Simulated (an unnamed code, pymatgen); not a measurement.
# Indexing a powder pattern

A single-phase powder gives the lines below with Cu Kα (mean) X-rays, λ = 1.54184 Å. Its formula is CaTi. Its calculated density is 2.74 g/cm³.

Simulated with pymatgen: kinematic powder X-ray diffraction, neutral independent atoms without anomalous dispersion, Lorentz-polarisation factor of an unpolarised beam without monochromator; isotropic B of 0.57 Å² (Ti) and 0.72 Å² (Ca). Listed are lines of intensity 1 or more between 0° and 70°.

2θ in degrees (relative intensity): 8.524 (39), 17.096 (1.4), 25.766 (16), 29.163 (3.7), 32.850 (100), 34.588 (7.8), 38.292 (18), 39.775 (36), 40.754 (3.1), 43.628 (4.3), 47.999 (10), 52.547 (17), 53.714 (7.3), 57.512 (10), 60.502 (5.5), 62.696 (2.8), 64.043 (3.5), 67.839 (18), 68.877 (3.0), 69.941 (2.6)

Q: What are the crystal system, the lattice parameters and the possible space groups?

A cell with tetragonal axes accounts for every line: 1/d² = (h² + k²)/a² + l²/c². Least squares over the listed lines gives 1/a² = 0.097355 and 1/c² = 0.009294 Å⁻².

```
2θ (°)  1/d² obs  hkl  1/d² calc
 8.524   0.00929  001    0.00929
17.096   0.03717  002    0.03717
25.766   0.08364  003    0.08364
29.163   0.10665  101    0.10665
32.850   0.13453  102    0.13453
34.588   0.14870  004    0.14870
38.292   0.18100  103    0.18100
39.775   0.19471  110    0.19471
40.754   0.20400  111    0.20400
43.628   0.23234  005    0.23234
47.999   0.27835  113    0.27835
52.547   0.32970  105    0.32970
53.714   0.34341  114    0.34341
57.512   0.38942  200    0.38942
60.502   0.42705  115    0.42705
62.696   0.45539  007    0.45539
64.043   0.47307  203    0.47306
67.839   0.52395  212    0.52395
68.877   0.53812  204    0.53812
69.941   0.55275  107    0.55274
```

Cell: a = 3.2049 Å, c = 10.3731 Å; volume 106.5 Å³.

In the true structure no condition holds for general hkl: the lattice is primitive. Further conditions: hk0: h+k=2n (conditions on zones mark glide planes, those on rows screw axes). Absences alone leave P4/n and P4/nmm; intensities must choose among them.

Z = ρV/(1.6605 M) = 2.74 × 106.5/(1.6605 × 87.94) = 2.00, so Z = 2.

Structure used (CaTi, P4/nmm (no. 129, origin choice 1)):

| site | atom | x | y | z |
| --- | --- | --- | --- | --- |
| 2c | Ti | 1/2 | 0 | 0.4204 |
| 2c | Ca | 1/2 | 0 | 0.8406 |

The structure is made up (other elements in a known structure type) and was relaxed with DFT (PBE) in that symmetry; it need not be stable.

Measured cost of the runs behind these results (CaTi), all on 4 threads of Arm Neoverse V2, shared host:

| program | run | level | atoms | k-mesh | cutoff | wall time |
| --- | --- | --- | --- | --- | --- | --- |
| pymatgen | X-ray powder pattern | – | – | – | – | 1.1 s |
| unnamed code | cell relaxation | PBE | 4 | 8×8×3 | 420 eV | 8.8 s |

[Logs are printed without paths, hosts, clocks, repeated set-up lines and the standing remarks that a program may print on its own settings, such as how far it seeks lower states.]

[A formula made up here can match a known compound.]
